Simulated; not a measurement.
# Calculated records

```xyz
8
Lattice="2.771 2.771 0.000 -2.771 2.771 0.000 0.000 0.000 11.113" Properties=species:S:1:pos:R:3 pbc="T T T" subject="Lattice dynamics of (NaCl)1(CaS)3 [001] superlattice, started as rocksalt type" method="DFT LDA, scalar-relativistic, plane waves, PAW" program="unnamed code" settings_of_one_run="cutoff 420 eV, 8×8×2 k-mesh, fixed occupations" cost="1 run, 4.6 min in all on 8 threads of Arm Neoverse V2, shared host (the runs of this entry)" notes="The structure was built from a prototype and need not be the compound’s stable phase. The program’s warnings: field response mesh resolution. With the field response the log warns that the k mesh is coarse for the force constants too, so the frequencies may not be converged. The starting cell was built on a prototype and not taken from a measurement, so the phase need not exist. With the macroscopic field of the longitudinal modes the top of the zone-centre spectrum lies at 350 cm⁻¹, against 282 cm⁻¹ without it. These are harmonic frequencies at zero temperature: anharmonic shifts, linewidths and thermal expansion are left out." space_group_within_0p01_a="P4/mmm" volume_per_atom="21.3 Å³" gap_on_the_k_mesh="2.22 eV" highest_optical_mode_at_the_zone_centre_no_lo_to_term="282 cm⁻¹" top_of_the_zone_centre_spectrum_with_the_field="350 cm⁻¹" lowest_optical_zone_centre_mode="79.1 cm⁻¹" mean_high_frequency_dielectric_constant="4.61" mean_static_dielectric_constant="9.79" largest_born_charge_third_of_the_trace="2.34 e" imaginary_modes_at_gamma_the_only_wavevector_solved="none"
Ca    0.000    2.771    2.796
Ca    0.000    0.000    5.556
Ca    0.000    2.771    8.317
Cl    0.000    2.771    0.000
Na    0.000    0.000    0.000
S     0.000    0.000    2.765
S     0.000    2.771    5.556
S     0.000    0.000    8.348
```

[Logs are printed without paths, hosts, clocks, repeated set-up lines and the standing remarks that a program may print on its own settings, such as how far it seeks lower states.]

[Hosts, paths, dates, database ids (printed as entryN), source tags and the programs' standing remarks are cut or masked in the printed files.]
